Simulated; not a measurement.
# HgO (model cell, started as CsCl type): phonons and vibrational spectra

How does HgO (model cell, started as CsCl type) vibrate, and is this structure a minimum?

Method: DFT PBEsol, scalar-relativistic, plane waves, PAW; PAW set soft_1.

This is a report of a sequence of runs, with most program output left out.

The structure was built from a prototype and need not be the compound's stable phase.

## 1. The structure

It takes space group Pm-3m (No. 221, cubic). The conventional cell has a = 2.906 Å, b = 2.906 Å, c = 2.906 Å, α = 90.00°, β = 90.00°, γ = 90.00°. Nearest to Hg lie 8 O at 2.52 Å. Nearest to O lie 8 Hg at 2.52 Å. Farther neighbours and most contacts between anions are not listed.

## 2. Rough relaxation

A rough relaxation comes first, because large forces or stress need no tight tolerances yet.

Contents of input.yaml:

```yaml
crystal:
  lattice:
    - [2.90615, 0.0, 0.0]
    - [0.0, 2.90615, 0.0]
    - [0.0, 0.0, 2.90615]
  atoms:
    - { symbol: Hg, position: [0.0, 0.0, 0.0] }
    - { symbol: O, position: [0.5, 0.5, 0.5] }
kpoints:
  mp_grid: { grid: [8, 8, 8] }
hamiltonian:
  xc: pbesol
  pseudopotentials: { kind: paw, paw: { folder: soft_1 }, xc_functional: pbe }
scf:
  occupations: { method: gaussian, width: 0.1 }
output:
  forces: true
  stress: true
  eigenvalues: true
relax:
  adjacent_minimum: "off"
  f_tol: 0.05
  max_steps: 80
  cell: { stress_tol: 0.5 }
```

On the command line:

```sh
$ dft run input.yaml --threads 4 --pin off --max-ram 10240MiB --backend cpu --events-out ev --progress --plain --runs-dir out
```

It took 1.8 s on 4 threads of Arm Neoverse V1, shared host; peak memory 0.29 GiB.

The steps of the relaxation:

```csv
step,energy less that of the first step (eV),largest force component (eV/Å),pressure (GPa),volume (Å³)
1,0.0000,0.0000,9.89,24.54
2,-0.0210,0.0000,-5.12,26.93
3,-0.0384,0.0000,-0.58,26.07
4,-0.0388,0.0000,0.04,25.96
5*,-0.0427,0.0000,0.29,25.96
```

Relaxation steps marked * repeat the geometry before them on a plane-wave basis chosen anew for their cell, so energy and pressure can jump there.

Forces are held to the 48 operations that the run works with; a distortion that breaks them can't arise in this run.

```csv
"conventional cell, symmetrised",before,after,change
a (Å),2.906,2.961,+1.9 %
b (Å),2.906,2.961,+1.9 %
c (Å),2.906,2.961,+1.9 %
volume (Å³/atom),12.27,12.98,+5.8 %
```

Final coordinates:

```cif
data_structure
_symmetry_space_group_name_H-M 'P 1'
_symmetry_Int_Tables_number 1
_cell_length_a 2.9610
_cell_length_b 2.9610
_cell_length_c 2.9610
_cell_angle_alpha 90.000
_cell_angle_beta 90.000
_cell_angle_gamma 90.000
_cell_volume 25.96
loop_
_atom_site_label
_atom_site_type_symbol
_atom_site_fract_x
_atom_site_fract_y
_atom_site_fract_z
_atom_site_occupancy
Hg1 Hg 0.00000 0.00000 0.00000 1
O2 O 0.50000 0.50000 0.50000 1
```

Numbers from this step:

```
pressure          : 0.2915 GPa
volume per atom   : 12.98 Å³
gap on the k-mesh : 0 eV
```

In this step the volume went from 12.27 to 12.98 Å³/atom.

## 3. Relaxation

The cell and atoms are relaxed, since residual forces and stress would shift the frequencies.

input.yaml, the sections that differ from step 2:

```yaml
crystal:
  lattice:
    - [2.9610154352, 0.0, 0.0]
    - [0.0, 2.9610154352, 0.0]
    - [0.0, 0.0, 2.9610154352]
  atoms:
    - { symbol: Hg, position: [0.0, 0.0, 0.0] }
    - { symbol: O, position: [0.5, 0.5, 0.5] }
kpoints:
  mp_grid: { grid: [14, 14, 14] }
relax:
  adjacent_minimum: "off"
  f_tol: 0.005
  max_steps: 80
  cell: { stress_tol: 0.05 }
# hamiltonian, scf, output: as in step 2
```

Elapsed: 3.2 s, on 4 threads; peak memory 0.35 GiB; 11 s of CPU time.

Little changed from the start: no atom moved by 0.005 Å and no cell edge by 0.1 %.

Numbers from this step:

```yaml
pressure: 0.006997 GPa
volume_per_atom: 13.01 Å³
```

In this step the volume went from 12.98 to 13.01 Å³/atom.

## 4. Relaxing to small forces for the phonons

Phonons need a cell at rest on their own settings, so the relaxation is repeated with tight tolerances on forces and stress, using the mesh and the filling of the phonon run that follows.

Contents of input.yaml:

```yaml
crystal:
  lattice:
    - [2.9631778888, 0.0, 0.0]
    - [0.0, 2.9631778888, 0.0]
    - [0.0, 0.0, 2.9631778888]
  atoms:
    - { symbol: Hg, position: [0.0, 0.0, 0.0] }
    - { symbol: O, position: [0.5, 0.5, 0.5] }
kpoints:
  mp_grid: { grid: [16, 16, 16] }
hamiltonian:
  xc: pbesol
  pseudopotentials: { kind: paw, paw: { folder: soft_1 }, xc_functional: pbe }
scf:
  occupations: { method: methfessel_paxton, width: 0.2 }
output:
  forces: true
  stress: true
  eigenvalues: true
  write_density: true
  write_potential: true
  elf: true
  volumetric_format: npy
relax:
  adjacent_minimum: "off"
  f_tol: 0.001
  max_steps: 60
  cell: { stress_tol: 0.01 }
```

Elapsed: 4 s, on 4 threads; peak memory 0.38 GiB; 14 s of CPU time.

Little changed from the start: no atom moved by 0.005 Å and no cell edge by 0.1 %.

Numbers from this step:

```yaml
pressure: -6.29e-4 GPa
```

Valence density in the ac plane at fractional y = 0.500, with atoms of O within 0.2 Å of it. It is the smooth field of the valence electrons, not physical close to the nuclei.

Ten even steps from '0' (0.1 e/Å³) to '9' (7.6 e/Å³):
```
000000000000000
000000000000000
000000000000000
000000111100000
000001233210000
000012477421000
000013799731000
000013799731000
000012477421000
000001233210000
000000111100000
000000000000000
000000000000000
000000000000000
000000000000000
```
Columns run along a (3.0 Å), rows up along c (3.0 Å). Atoms in or near the plane, at fractional coordinates: O at (0.50, 0.50).

ELF in the ac plane at fractional y = 0.500, with atoms of O within 0.2 Å of it. It is the smooth field of the valence electrons, not physical close to the nuclei.

Ten even steps from '0' (0.05) to '9' (0.81):
```
111000000000011
110001222210001
000124677642100
000257999975200
001479999997410
002699988999620
002799855899720
002799855899720
002699988999620
001479999997410
000257999975200
000124677642100
110001222210001
111000000000011
111000000000011
```
Columns run along a (3.0 Å), rows up along c (3.0 Å). Atoms in or near the plane, at fractional coordinates: O at (0.50, 0.50).

Electrostatic potential energy in the ac plane at fractional y = 0.500, with atoms of O within 0.2 Å of it. With pseudopotentials it is smooth inside the atoms' cores, unlike the true potential.

Ten even steps from '_' (-24 eV) to '@' (20 eV):
```
%%%%%%@@@@@@@@@@@@@@@@@@@@%%%%
%%%%@@@@@@@@@@@@@@@@@@@@@@@@%%
@@@@@@@@@@@@@@@@@@@@@@@@@@@@@@
@@@@@@@@@@@@%%****%%@@@@@@@@@@
@@@@@@@@@@**--....--**@@@@@@@@
@@@@@@@@%%--________--%%@@@@@@
@@@@@@@@**..________..**@@@@@@
@@@@@@@@**..________..**@@@@@@
@@@@@@@@%%--________--%%@@@@@@
@@@@@@@@@@**--....--**@@@@@@@@
@@@@@@@@@@@@%%****%%@@@@@@@@@@
@@@@@@@@@@@@@@@@@@@@@@@@@@@@@@
%%%%@@@@@@@@@@@@@@@@@@@@@@@@%%
%%%%%%@@@@@@@@@@@@@@@@@@@@%%%%
%%%%%%@@@@@@@@@@@@@@@@@@@@%%%%
```
Columns run along a (3.0 Å; values clipped at the 3rd and 97th percentile), rows up along c (3.0 Å). Atoms in or near the plane, at fractional coordinates: O at (0.50, 0.50).

The forces vanish by symmetry and the pressure is -0.001 GPa, within the tolerances set. The cell now holds 13.01 Å³/atom.

## 5. Linear response at the zone centre

The zone centre comes first: it holds the modes that light can see, as far as symmetry allows. No field response is asked, since the mesh shows no gap.

input.yaml, the sections that differ from step 4:

```yaml
crystal:
  lattice:
    - [2.9630281283, 0.0, 0.0]
    - [0.0, 2.9630281283, 0.0]
    - [0.0, 0.0, 2.9630281283]
  atoms:
    - { symbol: Hg, position: [0.0, 0.0, 0.0] }
    - { symbol: O, position: [0.5, 0.5, 0.5] }
output:
  eigenvalues: true
phonons:
  method: dfpt
# kpoints, hamiltonian, scf: as in step 4
# relax: removed
```

Wall time 11 s (4 threads); peak memory 0.72 GiB.

Numbers from this step:

| Quantity | Value |
| --- | --- |
| sum-rule residual before enforcement | 5.95e-5 eV/Å² |
| point group | m-3m |
| highest optical mode at the zone centre (no LO-TO term) | 86.03 cm⁻¹ |
| lowest optical zone-centre mode | 86.03 cm⁻¹ |

Patterns of degenerate modes are one choice out of their space. The modes at Γ (shares of kinetic energy by element, %):

```csv
mode,frequency (cm⁻¹),symmetry,Hg %,O %
1,0.0,acoustic,93,7
2,0.0,acoustic,93,7
3,0.0,acoustic,93,7
4,86.0,T1u,7,93
5,86.0,T1u,7,93
6,86.0,T1u,7,93
```

Displacements in mode 6 (86.0 cm⁻¹), the largest set to 1:
```
Hg1  0.00  0.00 -0.08
O2   0.00  0.00  1.00
```

Before it was imposed, the acoustic sum rule was missed by 5.9e-5 eV/Å². Small misses are needed for a sound result but don't prove that mesh and cutoff are converged. The lowest optical mode is real, 86.0 cm⁻¹.

## 6. Phonons on a q mesh

Stability and thermal properties need the whole zone. Linear response on a 4×4×4 q mesh gives force constants as far as a supercell of that size would.

input.yaml, as its differences from that of step 5:

```diff
@@ -19 +19,8 @@
   method: dfpt
+  qmesh: [4, 4, 4]
+  temperatures: { t_max: 1000, t_step: 50 }
+  qpath:
+    path:
+      - [[0.0, 0.0, 0.0], [0.0, 0.5, 0.0], [0.5, 0.5, 0.0], [0.0, 0.0, 0.0], [0.5, 0.5, 0.5], [0.0, 0.5, 0.0]]
+      - [[0.5, 0.5, 0.5], [0.5, 0.5, 0.0]]
+    npoints: 10
```

It took 5.8 min on 4 threads; peak memory 2.4 GiB; 22 min of CPU time.

Numbers from this step:

```
sum-rule residual before enforcement                    : 6.26e-5 eV/Å²
lowest frequency on the path                            : -241.5 cm⁻¹
highest frequency on the path or at a solved wavevector : 370.7 cm⁻¹
lowest mode on the q mesh (acoustic modes at Γ apart)   : -240.9 cm⁻¹
```

Frequencies (cm⁻¹) solved at each irreducible wavevector; negative means imaginary. Frequencies by wavevector, by row:

```csv
q in reciprocal lattice units,star,mode 1,mode 2,mode 3,mode 4,mode 5,mode 6
0 0 0,1,0,0,0,86,86,86
0 0 0.25,6,-145.7,-145.7,9.7,9.7,99.8,302.6
0 0 -0.5,3,-233,-233,-20.6,-20.6,140.2,370.7
0 0.25 0.25,12,-196.1,-29.6,70.6,94.6,230.2,279.7
0 0.25 -0.5,12,-240.9,-42.9,70.6,117.6,187.9,341.4
0 -0.5 -0.5,3,-240.1,-56,97,97,303.7,303.7
0.25 0.25 0.25,8,66.3,66.3,86.5,155.2,155.2,263.4
0.25 0.25 -0.5,12,-90.7,63,67.4,105.7,171.4,311
0.25 -0.5 -0.5,6,-120.2,59.1,97.2,97.2,259.9,259.9
-0.5 -0.5 -0.5,1,98,98,98,192.4,192.4,192.4
```

Interpolated from a 4×4×4 q mesh. Phonon branches along the path, in cm⁻¹:

```csv
point,branch 1,branch 2,branch 3,branch 4,branch 5,branch 6
Γ,0,0,0,86,86,86
halfway,-146,-146,10,10,100,303
X,-233,-233,-21,-21,140,371
halfway,-241,-43,71,118,188,341
M,-240,-56,97,97,304,304
halfway,-196,-30,71,95,230,280
Γ,0,0,0,86,86,86
halfway,66,66,86,155,155,263
R,98,98,98,192,192,192
halfway,-91,63,67,106,171,311
X,-233,-233,-21,-21,140,371
jump to R,98,98,98,192,192,192
halfway,-120,59,97,97,260,260
M,-240,-56,97,97,304,304
```

Tetrahedra on a 24×24×24 mesh, mean over bins of 5 cm-1. Interpolated from a 4×4×4 q mesh. Phonon density of states against wavenumber; read off at these points:

```csv
wavenumber (cm⁻¹),phonon density of states (1/cm⁻¹/cell)
-240.0,0.00513
-227.5,0.0094
-220.0,0.00839
-200.0,0.00707
-180.0,0.00609
-160.0,0.0054
-140.0,0.00454
-120.0,0.00385
-100.0,0.00319
-80.0,0.00268
-60.0,0.00263
-40.0,0.0112
-20.0,0.0106
0.0,0.0076
20.0,0.0111
40.0,0.0167
60.0,0.0211
80.0,0.0275
97.5,0.0509
100.0,0.0497
120.0,0.0116
140.0,0.00537
160.0,0.00413
180.0,0.00501
200.0,0.00839
220.0,0.00693
240.0,0.00702
260.0,0.00821
280.0,0.0108
300.0,0.0133
302.5,0.0141
320.0,0.00932
340.0,0.00692
360.0,0.00419
```

The partial phonon density of states has structure finer than the step of the table below, so its rows give means over 25 cm⁻¹, whole bins alone (the curve runs from -251 to 391 cm⁻¹). Peaks (cm⁻¹: height): Hg -33.0: 0.0108, 96.3: 0.0434; O -231.0: 0.00916, -77.5: 0.00378, 205.4: 0.00869, 302.4: 0.0135.

Phonopy on the run's constants, 19x19x19 mesh, Gaussian sigma 4.6 cm-1. Interpolated from a 4×4×4 q mesh. The partial phonon density of states by wavenumber; means over each step; values in 1/cm⁻¹/cell:

```csv
wavenumber (cm⁻¹),Hg,O
-225,0,0.00859
-200,0,0.00689
-175,2.4e-6,0.00617
-150,1.1e-5,0.00491
-125,2.5e-5,0.00371
-100,4.5e-5,0.00335
-75,1.9e-4,0.00302
-50,0.00534,0.00185
-25,0.0103,7.2e-4
0,0.00491,4.7e-4
25,0.0123,6.4e-4
50,0.0179,0.00118
75,0.0238,0.00219
100,0.0348,0.00319
125,0.00908,0.00371
150,6.2e-4,0.00383
175,1.2e-4,0.00441
200,1.4e-4,0.00735
225,1.1e-4,0.00652
250,1.1e-4,0.00798
275,1.0e-4,0.00994
300,1.1e-4,0.0123
325,5.3e-5,0.00875
350,2.1e-5,0.00566
375,1.0e-6,9.8e-4
```

Second derivatives of the energy by pair, one row for each kind of neighbour of each atom listed. Each entry sums the pair over the periodic images of the supercell that the q mesh stands for, and in a polar crystal it holds the long-range dipole part too. Force constants by pair, by row:

```csv
atom,neighbour,distance (Å),third of the trace (eV/Å²),along the pair's line (eV/Å²)
Hg1,itself,0,4.372,–
Hg1,O,2.566,-0.178,-0.5103
Hg1,Hg,2.963,-0.4038,-2.449
Hg1,Hg,4.19,-0.0274,-0.2725
Hg1,O,4.914,0.032,0.1764
Hg1,Hg,5.132,-0.1025,-0.2786
Hg1,Hg,5.926,0.0048,-0.1305
Hg1,O,6.458,0.0097,0.0359
Hg1,Hg,6.626,2.00e-4,-0.0345
O2,itself,0,1.878,–
O2,Hg,2.566,-0.178,-0.5103
O2,O,2.963,-0.1745,-1.932
O2,O,4.19,-0.0182,-0.2831
O2,Hg,4.914,0.032,0.1764
O2,O,5.132,0.0594,0.0996
O2,O,5.926,-0.1427,-0.3296
O2,Hg,6.458,0.0097,0.0359
O2,O,6.626,-0.0263,-0.0629
```

Symmetry leaves 10 wavevectors to solve. The lowest mode among them, the acoustic zeros apart, lies at q = (0, 0.25, -0.5) and is imaginary, 240.9i cm⁻¹, so the energy falls along it.

## 7. Another isotope

An isotope changes the mass and not the force constants, so no new electronic calculation is needed; the shifts show which modes move this element.

The same force constants with the mass of O changed from 15.999 to 17.999 u (phonopy, no LO-TO term). Both lists are sorted by frequency; levels can cross, so a row need not hold one and the same mode. Modes under 3 cm⁻¹ are left out. Isotope shifts, by row:

```csv
q,rank,natural mass (cm⁻¹),changed mass (cm⁻¹)
0 0 0,4,86.03,81.48
0 0 0,5,86.03,81.48
0 0 0,6,86.03,81.48
0 0 0.25,1,-145.7,-137.4
0 0 0.25,2,-145.7,-137.4
0 0 0.25,3,9.66,9.66
0 0 0.25,4,9.66,9.66
0 0 0.25,5,99.77,99.66
0 0 0.25,6,302.6,285.6
0 0 -0.5,1,-233,-219.7
0 0 -0.5,2,-233,-219.7
0 0 -0.5,3,-20.62,-20.62
0 0 -0.5,4,-20.62,-20.62
0 0 -0.5,5,140.2,140.2
0 0 -0.5,6,370.7,349.5
0 0.25 0.25,1,-196.1,-184.9
0 0.25 0.25,2,-29.65,-29.64
0 0.25 0.25,3,70.64,70.57
0 0.25 0.25,4,94.59,94.55
0 0.25 0.25,5,230.2,217.3
0 0.25 0.25,6,279.7,263.8
```

A mode of this element alone would shift by -5.72 %. The highest zone-centre frequency without the field goes from 86.0 to 81.5 cm⁻¹ (-5.3 %). The product of the frequency ratios over all optical modes at Γ is 0.850; the product rule, (m/m′)^(3k/2) (M′/M)^(3/2) with k = 1 such atoms and M the mass of the cell, gives 0.850.

## 8. What came out

| Property | Result |
| --- | --- |
| space group after relaxation (within 0.01 Å) | Pm-3m |
| volume per atom | 13.0 Å³ |
| electronic character | no gap on this mesh |
| highest optical mode at the zone centre (no LO-TO term) | 86.0 cm⁻¹ |
| lowest optical zone-centre mode | 86.0 cm⁻¹ |
| lowest mode on the q mesh (acoustic modes at Γ apart) | -241 cm⁻¹ |
| highest frequency on the path or at a solved wavevector | 371 cm⁻¹ |
| imaginary modes on the 4×4×4 q mesh | yes |

Modes are clearly imaginary (beyond 10i cm⁻¹) at 7 of the 10 irreducible wavevectors, most at q = (0, 0.25, -0.5) (240.9i cm⁻¹), so this structure is not a minimum of the energy. The optical modes at Γ form one degenerate level at 86 cm⁻¹. The highest mode in this list at Γ, 86.0 cm⁻¹, is mostly motion of O (93 % of the kinetic energy). With no gap, or one that is small against the smearing, the frequencies hang on the k mesh and the smearing, most of all near Kohn anomalies. Spin-orbit coupling is left out, which can matter for the heavy elements here. The PAW files were made for PBE and serve the other functionals too. The starting cell was built on a prototype and not taken from a measurement, so the phase need not exist. These are harmonic frequencies at zero temperature: anharmonic shifts, linewidths and thermal expansion are left out.

[Logs are printed without paths, hosts, clocks, repeated set-up lines and the standing remarks that a program may print on its own settings, such as how far it seeks lower states.]

[Hosts, paths, dates, database ids (printed as entryN), source tags and the programs' standing remarks are cut or masked in the printed files.]
